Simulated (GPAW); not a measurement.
# 1T-TaSTe monolayer: dipole along the normal against field, fitted and tested on a withheld row

System: 1T-TaSTe monolayer, 1 Te, 1 Ta and 1 S in the cell. Cell as run: a = 3.532, b = 3.532, c = 21.350 Å, angles 90.0, 90.0, 120.0°, 3 atoms. From the study “1T-TaSTe monolayer in an electric field”.

Method: GPAW, PAW setups; layer in a repeated cell with vacuum, relaxation of atoms and in-plane cell; induced dipole against applied field (GPAW 26.7.0). Settings shared by all rows: cutoff 400 eV. The relaxation of atoms and cell ran in a fully periodic cell without the dipole layer, so the atoms of this polar layer felt a small spurious field. The cell holds an odd number of electrons, so without spin polarisation it must come out metallic and without a moment, whatever its true state. The layer's cell and atoms come from the relaxation; spin-orbit coupling and temperature are left out.

The table, with one value held back:

```tsv
field (V/Å)	dipole along the normal (e·Å)
-0.2	-0.1164
-0.1	-0.0830
-0.05	-0.0663
0	?
0.05	-0.0328
0.1	-0.0161
0.2	0.0174
0.3	0.0510
```

Choose a law, fit it, and give the withheld dipole along the normal (field = 0 V/Å).

**Law.** In a weak field the induced dipole is proportional to the field, so the points should lie on a straight line whose intercept is the permanent dipole. In symbols, p = c0 + c1 F, with dipole along the normal in e·Å.

**Fit.** Least squares on 7 rows: the means are 0.0428571 for F and -0.0351714 for the value; the sums about the means are Sxx = 0.182143 and Sxy = 0.0609764. So c1 = Sxy/Sxx = 0.334773 and c0 = -0.0351714 − c1 × 0.0428571 = -0.049519.

```tsv
field (V/Å)	computed	fit	computed − fit
-0.2	-0.1164	-0.11647	0.00007
-0.1	-0.0830	-0.08300	0.00000
-0.05	-0.0663	-0.06626	-0.00004
0.05	-0.0328	-0.03278	-0.00002
0.1	-0.0161	-0.01604	-0.00006
0.2	0.0174	0.01744	-0.00004
0.3	0.0510	0.05091	0.00009
```

The slope, 0.335 e Å²/V, is the response of the cell; times 14.40 eV Å it is a polarisability volume α of 4.82 Å³. Over the cell's area of 10.8 Å², 4πα/A = 5.61 Å, which in a slab model is d (1 − 1/ε).

**Prediction.** At field = 0 V/Å the law predicts -0.04952 e·Å. The computed value is -0.0499 e·Å, 0.00038 below the prediction (0.8 % of it). The row lies between fitted rows, so this is an interpolation. The miss is 7.2 times the rms residual of the fit, 0.00005.

Measured cost of this study's runs, whether or not they are used above (GPAW, whole script, PBE, TaTeS, 3 atoms, k-mesh 9×9, cutoff 400 eV): 8 runs, 22 to 71 s each, on 1 thread of AMD EPYC 7B13 (Zen 3), shared host.

[Logs are printed without paths, hosts, clocks, repeated set-up lines and the standing remarks that a program may print on its own settings, such as how far it seeks lower states.]

[Hosts, paths, dates, database ids (printed as entryN), source tags and the programs' standing remarks are cut or masked in the printed files.]
